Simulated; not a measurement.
# Simulated STM of Ir(100)-(3x1)-Cl, hollow site

Aim: Tersoff-Hamann images and vacuum spectra of Ir(100)-(3x1)-Cl, hollow site.

Program: an electronic-structure code. Level of theory: plane-wave DFT, PBE-D3(BJ), built-in PAW, in the first sound run; inputs show where later runs differ. Results are calculated unless marked as measured.

## (1) The structure

The cell holds 13 atoms: 12 Ir and 1 Cl. Cell: a = 8.146 Å, b = 2.715 Å, c = 24.327 Å, α = 90.0°, β = 90.0°, γ = 90.0°. Vacuum lies along c.

Structure file:

```cif
data_structure
_symmetry_space_group_name_H-M 'P 1'
_symmetry_Int_Tables_number 1
_cell_length_a 8.1459
_cell_length_b 2.7153
_cell_length_c 24.3267
_cell_angle_alpha 90.000
_cell_angle_beta 90.000
_cell_angle_gamma 90.000
_cell_volume 538.07
loop_
_atom_site_label
_atom_site_type_symbol
_atom_site_fract_x
_atom_site_fract_y
_atom_site_fract_z
_atom_site_occupancy
Ir1 Ir 0.16667 0.50000 0.34941 1
Ir2 Ir 0.50000 0.50000 0.34941 1
Ir3 Ir 0.83333 0.50000 0.34941 1
Ir4 Ir 0.00000 0.00000 0.42834 1
Ir5 Ir 0.33333 0.00000 0.42834 1
Ir6 Ir 0.66667 0.00000 0.42834 1
Ir7 Ir 0.16667 0.50000 0.50726 1
Ir8 Ir 0.50000 0.50000 0.50726 1
Ir9 Ir 0.83333 0.50000 0.50726 1
Ir10 Ir 0.00000 0.00000 0.58619 1
Ir11 Ir 0.33333 0.00000 0.58619 1
Ir12 Ir 0.66667 0.00000 0.58619 1
Cl13 Cl 0.16667 0.50000 0.65059 1
```

## (2) Relaxing the slab

The structure is relaxed first, because levels and dipoles at a surface follow the positions of the outer atoms.

input.yaml

```yaml
crystal:
  lattice:
    - [8.1458701193, 0.0, 0.0]
    - [0.0, 2.7152900398, 0.0]
    - [0.0, 0.0, 24.3267469483]
  atoms:
    - { symbol: Ir, position: [0.16666667, 0.5, 0.3494096444] }
    - { symbol: Ir, position: [0.5, 0.5, 0.3494096444] }
    - { symbol: Ir, position: [0.83333333, 0.5, 0.3494096444] }
    - { symbol: Ir, position: [0.0, 0.0, 0.428335117] }
    - { symbol: Ir, position: [0.33333333, 0.0, 0.428335117] }
    - { symbol: Ir, position: [0.66666667, 0.0, 0.428335117] }
    - { symbol: Ir, position: [0.16666667, 0.5, 0.5072605896] }
    - { symbol: Ir, position: [0.5, 0.5, 0.5072605896] }
    - { symbol: Ir, position: [0.83333333, 0.5, 0.5072605896] }
    - { symbol: Ir, position: [0.0, 0.0, 0.5861860622] }
    - { symbol: Ir, position: [0.33333333, 0.0, 0.5861860622] }
    - { symbol: Ir, position: [0.66666667, 0.0, 0.5861860622] }
    - { symbol: Cl, position: [0.1666666667, 0.5, 0.6505903556] }
kpoints:
  mp_grid: { grid: [4, 10, 1] }
hamiltonian:
  xc: pbe
  dispersion: d3bj
scf:
  occupations: { method: fermi_dirac, width: 0.1 }
  convergence: { dr2_threshold: 1.0e-08 }
efield:
  axis: 3
  dipole_correction: true
  ramp_position: 0.97
  ramp_width: 0.06
relax:
  f_tol: 0.015
  max_steps: 90
  constraints: [{ sites: [0, 1, 2, 3, 4, 5] }]
output:
  write_potential: true
  write_density: true
  volumetric_format: npy
```

On the command line:

```sh
$ dft run input.yaml --threads 4 --pin off --max-ram 6144MiB --backend cpu --events-out ev --progress --plain --runs-dir out
```

Numbers of over 12 decimals in the logs are rounded to 6 here.

What it wrote:

```text
Engine: dft, x86_64-unknown-linux-gnu
Pseudopotentials: kind: paw
Pseudopotential: Ir, paw, valence charge 17, recommended cutoff 420 eV (normal), Ir.paw
Pseudopotential: Cl, paw, valence charge 7, recommended cutoff 420 eV (normal), Cl.paw
Functional definition: PBE
  parameter kappa = 0.804
  parameter beta = 0.066725
  exchange = pbe_x(kappa = kappa, mu = beta*pi^2/3)
  correlation = pbe_c(beta = beta)
Crystal: 13 atoms, lattice volume = 538.069 Å³
Basis set: ecut = 420 eV, 10603 PW (Γ), exchange–correlation on 120×40×360 points (8 copies of the dense FFT grid, shifted against one another)
Bands: 127, of which v1, the nominal top of the filled ones, is band 106 counted from 1 (105 counted from 0)
Symmetry: 4 space group operations
Space group: Pmm2 (ITA 25), of the structure as read, at distance tolerance 8.1e-5 Å
k-points: 18 of 40
Non-local potential: Ir, projectors of the file, l = 0: 3, l = 1: 2, l = 2: 2, l = 3: 1
Non-local potential: Cl, projectors of the file, l = 0: 2, l = 1: 2, l = 2: 2
PAW form: soft (Blöchl's): semilocal exchange-correlation on the pseudo side does not see the compensation charge
PAW one-centre angular grid: Ir, 590 points (default); XC on 64 Gauss nodes
PAW one-centre angular grid: Cl, 110 points (default); XC on 64 Gauss nodes
Initial density: superposition of atomic densities (neutral atoms: chi_scale 0, normalization atom), corrected by the library's trained network
Initial wavefunctions: pseudopotential atomic-orbital guess
Functional: x = pbe(κ = 0.804, μ = 0.219515), c = pbe(β = 0.066725)
SCF iter   1: F=—  HF=-144302.365092 eV  |F-HF|=—  |Δ(HF+E_count)|=         —  Δρ=7.30e-3  dr2=3.25e0  ethr=1.77e-3  p=0.101 e·Å  D=3.39e-2 V/Å  ΔV_dip=-0.82 eV  dr2_dipole=9.93e-1  V_vac-E_F(+/−)=4.29/5.11 eV  ⟨swp⟩=8.1  Hψ=10003  notcnv=0  defer=28
efield: sawtooth ramp at fractional position 0.9700 (set: `efield.ramp_position`, or a place that a band, a saddle search or an elastic batch's reference lends), width 0.0600; the density the first Hamiltonian is built on has a dipole p = 0.101 e·Å; the dipole correction subtracts the counter field D = 3.39e-2 V/Å, which shifts the + side's vacuum level by -0.82 eV against the − side's; the planar-averaged density in the ramp window peaks in size at 6.7e-6 e/Å³
preconditioner: auto → LDOS  [metal: Δε(μ)=0.009 eV  Ē_g=6.374 eV  σ=0.100 eV  W_gap=0.02  n_scr=90 (ndim 8)  ℏωp=17.2 eV  f_vac=0.594  D(μ)=15.64/eV (n_scr^D=76)  β→1.0]
SCF iter   2: F=—  HF=-144302.321803 eV  |F-HF|=—  |Δ(HF+E_count)|=   4.33e-2  Δρ=3.22e-3  dr2=9.41e-2  ethr=1.54e-3  p=0.096 e·Å  D=3.23e-2 V/Å  ΔV_dip=-0.79 eV  dr2_dipole=1.55e-3  V_vac-E_F(+/−)=4.75/5.53 eV  ⟨swp⟩=2.3  Hψ=2777  notcnv=0  defer=62
SCF iter   3: F=—  HF=-144302.314246 eV  |F-HF|=—  |Δ(HF+E_count)|=   7.56e-3  Δρ=1.86e-3  dr2=5.03e-2  ethr=4.46e-5  p=0.094 e·Å  D=3.15e-2 V/Å  ΔV_dip=-0.77 eV  dr2_dipole=1.35e-3  V_vac-E_F(+/−)=4.69/5.46 eV  ⟨swp⟩=3.1  Hψ=4802  notcnv=0  defer=63
SCF iter   4: F=—  HF=-144302.304080 eV  |F-HF|=—  |Δ(HF+E_count)|=   1.02e-2  Δρ=4.38e-4  dr2=2.41e-3  ethr=2.38e-5  p=0.096 e·Å  D=3.21e-2 V/Å  ΔV_dip=-0.78 eV  dr2_dipole=1.36e-4  V_vac-E_F(+/−)=4.73/5.51 eV  ⟨swp⟩=2.0  Hψ=3342  notcnv=0  defer=63
SCF iter   5: F=—  HF=-144302.303723 eV  |F-HF|=—  |Δ(HF+E_count)|=   3.57e-4  Δρ=1.23e-4  dr2=2.61e-4  ethr=1.14e-6  p=0.097 e·Å  D=3.26e-2 V/Å  ΔV_dip=-0.79 eV  dr2_dipole=6.38e-9  V_vac-E_F(+/−)=4.74/5.53 eV  ⟨swp⟩=2.2  Hψ=3315  notcnv=0  defer=63
SCF iter   6: F=—  HF=-144302.303710 eV  |F-HF|=—  |Δ(HF+E_count)|=   1.32e-5  Δρ=3.67e-5  dr2=2.12e-5  ethr=1.24e-7  p=0.097 e·Å  D=3.28e-2 V/Å  ΔV_dip=-0.80 eV  dr2_dipole=4.17e-7  V_vac-E_F(+/−)=4.74/5.54 eV  ⟨swp⟩=2.1  Hψ=3519  notcnv=0  defer=63
SCF iter   7: F=—  HF=-144302.303693 eV  |F-HF|=—  |Δ(HF+E_count)|=   1.70e-5  Δρ=1.48e-5  dr2=2.53e-6  ethr=1.01e-8  p=0.098 e·Å  D=3.29e-2 V/Å  ΔV_dip=-0.80 eV  dr2_dipole=4.11e-8  V_vac-E_F(+/−)=4.74/5.54 eV  ⟨swp⟩=2.5  Hψ=3814  notcnv=0  defer=63
SCF iter   8: F=—  HF=-144302.303895 eV  |F-HF|=—  |Δ(HF+E_count)|=   2.02e-4  Δρ=5.30e-6  dr2=3.27e-7  ethr=1.20e-9  p=0.098 e·Å  D=3.29e-2 V/Å  ΔV_dip=-0.80 eV  dr2_dipole=7.18e-9  V_vac-E_F(+/−)=4.74/5.55 eV  ⟨swp⟩=2.0  Hψ=3333  notcnv=0  defer=58
SCF iter   9: F=—  HF=-144302.303895 eV  |F-HF|=—  |Δ(HF+E_count)|=   2.10e-7  Δρ=2.12e-6  dr2=4.15e-8  ethr=1.55e-10  p=0.098 e·Å  D=3.29e-2 V/Å  ΔV_dip=-0.80 eV  dr2_dipole=1.10e-11  V_vac-E_F(+/−)=4.74/5.55 eV  ⟨swp⟩=3.1  Hψ=4260  notcnv=0  defer=58
SCF iter  10: F=-144302.303895 eV  HF=-144302.303895 eV  |F-HF|=2.01e-8  |Δ(HF+E_count)|=   6.88e-8  Δρ=6.50e-7  dr2=4.42e-9  ethr=4.74e-12  p=0.098 e·Å  D=3.29e-2 V/Å  ΔV_dip=-0.80 eV  dr2_dipole=4.11e-11  V_vac-E_F(+/−)=4.74/5.55 eV  ⟨swp⟩=10.8  Hψ=16775  notcnv=0
SCF 1 converged in 10 iterations: F = -144302.303895 eV  dr2 = 4.42e-9
  greatest PAW one-centre occupation: 1.000 electrons in one spin orbital (limit 2), on the Ir atom at site 8 (counted from 0), in its partial waves of l = 0
relax step   1: F+E_penalty+E_count = -144302.30389539 eV  Δ(F+E_penalty+E_count) = +0.000e0 eV  max|allowed force component| = 1.837e0 eV/Å  Δτ_max = 0.0000 Å  (10 SCF iters, accepted)
Initial density: handed on by an earlier stage of this run
Initial wavefunctions: those handed on with the density
iter 1 solved again at ethr=3.41e-4 eV; its pass at ethr=3.10e-3 eV (dr2=7.20e-1 eV) is discarded
SCF iter   1: F=—  HF=-144302.533255 eV  |F-HF|=—  |Δ(HF+E_count)|=         —  Δρ=8.60e-3  dr2=6.10e-1  ethr=3.41e-4  p=0.098 e·Å  D=3.29e-2 V/Å  ΔV_dip=-0.80 eV  dr2_dipole=3.94e-2  V_vac-E_F(+/−)=4.73/5.53 eV  ⟨swp⟩=1.8  Hψ=8634  notcnv=0  defer=53
efield: sawtooth ramp at fractional position 0.9700 (set: `efield.ramp_position`, or a place that a band, a saddle search or an elastic batch's reference lends), width 0.0600; the density the first Hamiltonian is built on has a dipole p = 0.098 e·Å; the dipole correction subtracts the counter field D = 3.29e-2 V/Å, which shifts the + side's vacuum level by -0.80 eV against the − side's; the planar-averaged density in the ramp window peaks in size at 3.0e-6 e/Å³
preconditioner: auto → LDOS  [metal: Δε(μ)=0.006 eV  Ē_g=6.481 eV  σ=0.100 eV  W_gap=0.01  n_scr=90 (ndim 8)  ℏωp=17.2 eV  f_vac=0.597  D(μ)=15.44/eV (n_scr^D=76)  β→1.0]
SCF iter   2: F=—  HF=-144302.553036 eV  |F-HF|=—  |Δ(HF+E_count)|=   1.98e-2  Δρ=5.30e-3  dr2=3.56e-1  ethr=2.89e-4  p=0.078 e·Å  D=2.63e-2 V/Å  ΔV_dip=-0.64 eV  dr2_dipole=3.38e-3  V_vac-E_F(+/−)=4.93/5.57 eV  ⟨swp⟩=2.3  Hψ=4019  notcnv=0  defer=53
[...]
SCF 3 converged in 9 iterations: F = -144302.608668 eV  dr2 = 6.84e-9
relax step   3: F+E_penalty+E_count = -144302.60866769 eV  Δ(F+E_penalty+E_count) = -1.558e-1 eV  max|allowed force component| = 2.576e-1 eV/Å  Δτ_max = 0.1821 Å  (9 SCF iters, accepted)
[...]
relax step   4: F+E_penalty+E_count = -144302.61561971 eV  Δ(F+E_penalty+E_count) = -6.952e-3 eV  max|allowed force component| = 1.158e-1 eV/Å  Δτ_max = 0.0304 Å  (9 SCF iters, accepted)
[...]
relax step   5: F+E_penalty+E_count = -144302.61716979 eV  Δ(F+E_penalty+E_count) = -1.550e-3 eV  max|allowed force component| = 3.682e-2 eV/Å  Δτ_max = 0.0288 Å  (8 SCF iters, accepted)
SCF iter   1: F=—  HF=-144302.617168 eV  |F-HF|=—  |Δ(HF+E_count)|=         —  Δρ=1.56e-4  dr2=5.59e-4  ethr=3.18e-6  p=0.065 e·Å  D=2.19e-2 V/Å  ΔV_dip=-0.53 eV  dr2_dipole=1.85e-4  V_vac-E_F(+/−)=5.03/5.57 eV  ⟨swp⟩=2.0  Hψ=3776  notcnv=0  defer=55
efield: sawtooth ramp at fractional position 0.9700 (set: `efield.ramp_position`, or a place that a band, a saddle search or an elastic batch's reference lends), width 0.0600; the density the first Hamiltonian is built on has a dipole p = 0.065 e·Å; the dipole correction subtracts the counter field D = 2.19e-2 V/Å, which shifts the + side's vacuum level by -0.53 eV against the − side's; the planar-averaged density in the ramp window peaks in size at 3.1e-6 e/Å³
preconditioner: auto → LDOS  [metal: Δε(μ)=0.013 eV  Ē_g=6.377 eV  σ=0.100 eV  W_gap=0.03  n_scr=90 (ndim 8)  ℏωp=17.2 eV  f_vac=0.593  D(μ)=16.14/eV (n_scr^D=90)  β→1.0]
SCF iter   2: F=—  HF=-144302.617132 eV  |F-HF|=—  |Δ(HF+E_count)|=   3.56e-5  Δρ=5.57e-5  dr2=4.50e-5  ethr=2.65e-7  p=0.064 e·Å  D=2.16e-2 V/Å  ΔV_dip=-0.53 eV  dr2_dipole=1.19e-6  V_vac-E_F(+/−)=5.04/5.57 eV  ⟨swp⟩=2.0  Hψ=3642  notcnv=0  defer=55
SCF iter   3: F=—  HF=-144302.617112 eV  |F-HF|=—  |Δ(HF+E_count)|=   2.04e-5  Δρ=5.66e-5  dr2=4.63e-5  ethr=2.13e-8  p=0.064 e·Å  D=2.17e-2 V/Å  ΔV_dip=-0.53 eV  dr2_dipole=3.05e-8  V_vac-E_F(+/−)=5.04/5.57 eV  ⟨swp⟩=3.1  Hψ=4493  notcnv=0  defer=55
SCF iter   4: F=—  HF=-144302.617107 eV  |F-HF|=—  |Δ(HF+E_count)|=   4.49e-6  Δρ=6.74e-6  dr2=6.40e-7  ethr=2.13e-8  p=0.064 e·Å  D=2.16e-2 V/Å  ΔV_dip=-0.53 eV  dr2_dipole=1.73e-8  V_vac-E_F(+/−)=5.04/5.57 eV  ⟨swp⟩=2.2  Hψ=3700  notcnv=0  defer=55
SCF iter   5: F=—  HF=-144302.617288 eV  |F-HF|=—  |Δ(HF+E_count)|=   1.81e-4  Δρ=2.48e-6  dr2=7.12e-8  ethr=3.04e-10  p=0.064 e·Å  D=2.16e-2 V/Å  ΔV_dip=-0.53 eV  dr2_dipole=1.67e-9  V_vac-E_F(+/−)=5.04/5.57 eV  ⟨swp⟩=3.1  Hψ=4468  notcnv=0  defer=55
SCF iter   6: F=—  HF=-144302.617288 eV  |F-HF|=—  |Δ(HF+E_count)|=   4.38e-8  Δρ=9.57e-7  dr2=1.48e-8  ethr=4.74e-12  p=0.064 e·Å  D=2.16e-2 V/Å  ΔV_dip=-0.53 eV  dr2_dipole=1.78e-10  V_vac-E_F(+/−)=5.04/5.57 eV  ⟨swp⟩=10.8  Hψ=17020  notcnv=0
SCF iter   7: F=-144302.617288 eV  HF=-144302.617288 eV  |F-HF|=7.25e-9  |Δ(HF+E_count)|=   9.55e-9  Δρ=2.64e-7  dr2=8.17e-10  ethr=4.74e-12  p=0.064 e·Å  D=2.16e-2 V/Å  ΔV_dip=-0.53 eV  dr2_dipole=5.28e-11  V_vac-E_F(+/−)=5.04/5.57 eV  ⟨swp⟩=9.3  Hψ=15006  notcnv=0
SCF 6 converged in 7 iterations: F = -144302.617288 eV  dr2 = 8.17e-10
relax step   6: F+E_penalty+E_count = -144302.61728827 eV  Δ(F+E_penalty+E_count) = -1.185e-4 eV  max|allowed force component| = 5.493e-3 eV/Å  Δτ_max = 0.0038 Å  (7 SCF iters, accepted)
NSCF: frozen V_eff on 18 k-points
the band table was solved once a step of the walk had ended and its energy, with any forces and stress, was formed, with the checks that follow a solve (11240 applications of the Hamiltonian). They found nothing against the state; the energy, forces and stress were not computed again (output.eigenvalues in the input reference)
WARN: The output density's exchange-correlation potential varies sharply where the density is thin. Do not read a vacuum level from v_tot or v_xc, or from such a field of the output density. On a cell that repeats whose density bears no net charge and no dipole along the vacuum's axis use v_es (v_loc + v_h of the components); under efield.dipole_correction with no amplitude use v_es + v_field, which holds any externa [...]
SCF converged after 7 iterations
Free energy (F): -144302.617288 eV
Harris-Foulkes:  -144302.617288 eV  (|F-HF|=7.25e-9)
Internal energy: -144302.089408 eV  (E = F + TS)
E sigma→0 (E₀):  -144302.353348 eV
Entropy (-TS):   -0.527880 eV (-40.606 meV/atom)
Fermi energy:    4.909792 eV
Dipole field:    D = 0.021629 V/Å  (p = 0.064316 e·Å, saw-weighted, corrected)
Work function:   Φ+ = 5.0391 eV   Φ− = 5.5652 eV
Levels:          The Fermi level and band energies are counted from a zero that moves with the ramp; work functions are not
--- Per-component energies (eV) ---
  E_band       = -5191.015248
  E_kinetic    = 7627.175896
  E_local      = -349812.987618  (includes V_loc(G=0)·N_el)
  E_nonlocal   = 906.683470
  E_hartree    = 171287.760821
  E_xc         = -3312.599045
  E_vxc        = -3709.173262  (∫ρ·V_xc dr)
  E_paw        = -111341.237342  (= ΣΔE_a)
  E_vpaw       = -2781.135183  (= ΣTr[D̂ρ^β])
  E_aug_tail   = 0.000778  (compensation charges beyond the density's cutoff)
  E_efield     = 0.000696  (sawtooth field / dipole correction)
  E_vefield    = 2.895946  (∫n·V_field dr)
  E_ewald      = 140349.646098
  E_disp       = -6.533161  (pairwise vdW)
  E_smearing   = -0.527880  (= −TS)
  E_closure    = -0.000000  (closes the sum)
  Σ components = -144302.617288   (vs F -144302.617288, Δ=0.00e0)
--- Forces (eV/Å), atoms counted from 1 ---
  atom   1  Ir     0.00000000     0.00000000     0.71821135
  atom   2  Ir    -0.05474808     0.00000000     0.77614476
  atom   3  Ir     0.05474808     0.00000000     0.77614476
  atom   4  Ir    -0.12709855     0.00000000    -0.78268920
  atom   5  Ir     0.12709855     0.00000000    -0.78268920
  atom   6  Ir    -0.00000000     0.00000000    -0.70025865
  atom   7  Ir     0.00000000     0.00000000     0.00103872
  atom   8  Ir    -0.00143478     0.00000000    -0.00226283
  atom   9  Ir     0.00143478     0.00000000    -0.00226283
  atom  10  Ir    -0.00448922     0.00000000    -0.00359937
  atom  11  Ir     0.00448922     0.00000000    -0.00359937
  atom  12  Ir     0.00000000     0.00000000     0.00549305
  atom  13  Cl     0.00000000     0.00000000     0.00031940
  max |Σ_I F_I| component: 9.42e-6 eV/Å
--- Band table (eV; the first three rows and the last of 18) ---
  k-point 0: bands = [... 102 lower, 4.5283, 4.5653, 4.7195, 4.8043, 4.8973, 4.9266, 4.9458, 4.9831, ... 17 higher]
  k-point 1: bands = [... 102 lower, 4.2737, 4.3773, 4.4876, 4.6536, 4.8436, 4.9645, 4.9878, 5.1315, ... 17 higher]
  k-point 2: bands = [... 102 lower, 4.0418, 4.1256, 4.3285, 4.6100, 4.7045, 4.8874, 4.9617, 4.9867, ... 17 higher]
  k-point 17: bands = [... 102 lower, 5.2734, 5.5940, 5.6128, 5.7374, 5.7483, 5.7586, 6.3245, 6.4810, ... 17 higher]
--- Relaxed structure (6 steps of the walk, 6 accepted, 0 SCFs on fresh bases) ---
  F+E_penalty+E_count = -144302.61728827 eV   max|allowed force component| = 5.493e-3 eV/Å
  atoms:
    - { symbol: Ir, position: [0.166667, 0.500000, 0.3494096444] }
    - { symbol: Ir, position: [0.500000, 0.500000, 0.3494096444] }
    - { symbol: Ir, position: [0.833333, 0.500000, 0.3494096444] }
    - { symbol: Ir, position: [1.6666666615193184e-9, 0.0, 0.428335] }
    - { symbol: Ir, position: [0.333333, 0.0, 0.428335] }
    - { symbol: Ir, position: [0.666667, 0.0, 0.428335] }
    - { symbol: Ir, position: [0.166667, 0.500000, 0.507240] }
    - { symbol: Ir, position: [0.495720, 0.500000, 0.508559] }
    - { symbol: Ir, position: [0.837614, 0.500000, 0.508559] }
    - { symbol: Ir, position: [-0.00966734, 0.0, 0.585243] }
    - { symbol: Ir, position: [0.343001, 0.0, 0.585243] }
    - { symbol: Ir, position: [0.666667, 0.0, 0.583942] }
    - { symbol: Cl, position: [0.166667, 0.500000, 0.656354] }
```

Wall time 2.1 min (4 threads of Intel Xeon at 2.60GHz (Ice Lake), shared host); peak memory 2 GiB.

This run has no spin polarisation although its electron count is odd.

The steps of the relaxation:

```
step  energy less that of the first step (eV)  largest force component (eV/Å)
   1                                   0.0000                          1.8366
   2                                  -0.1490                          1.1966
   3                                  -0.3048                          0.2576
   4                                  -0.3117                          0.1158
   5                                  -0.3133                          0.0368
   6                                  -0.3134                          0.0055
```

The run keeps the 4 symmetry operations that it works with, so distortions that break them were not tested.

The atoms that moved most (Å):

```
atom      dx     dy      dz  length
Cl13   0.000  0.000   0.140   0.140
Ir11   0.079  0.000  -0.023   0.082
Ir10  -0.079  0.000  -0.023   0.082
Ir12   0.000  0.000  -0.055   0.055
 Ir9   0.035  0.000   0.032   0.047
 Ir8  -0.035  0.000   0.032   0.047
```

Numbers from this step:

```yaml
energy_at_zero_smearing: -144302.3533 eV
work_function_upper_face: 5.039 eV
work_function_lower_face: 5.565 eV
dipole_along_the_normal: 0.06432 e·Å
step_between_the_vacuum_levels: -0.5262 eV
```

The relaxation took 6 steps and lowered the energy by 0.31 eV; the largest force on the free atoms ends at 0.0055 eV/Å.

The work function of the upper face is 5.04 eV.

(Part 1 of 3 ends here.)

[Logs are printed without paths, hosts, clocks, repeated set-up lines and the standing remarks that a program may print on its own settings, such as how far it seeks lower states.]

[Hosts, paths, dates, database ids (printed as entryN), source tags and the programs' standing remarks are cut or masked in the printed files.]
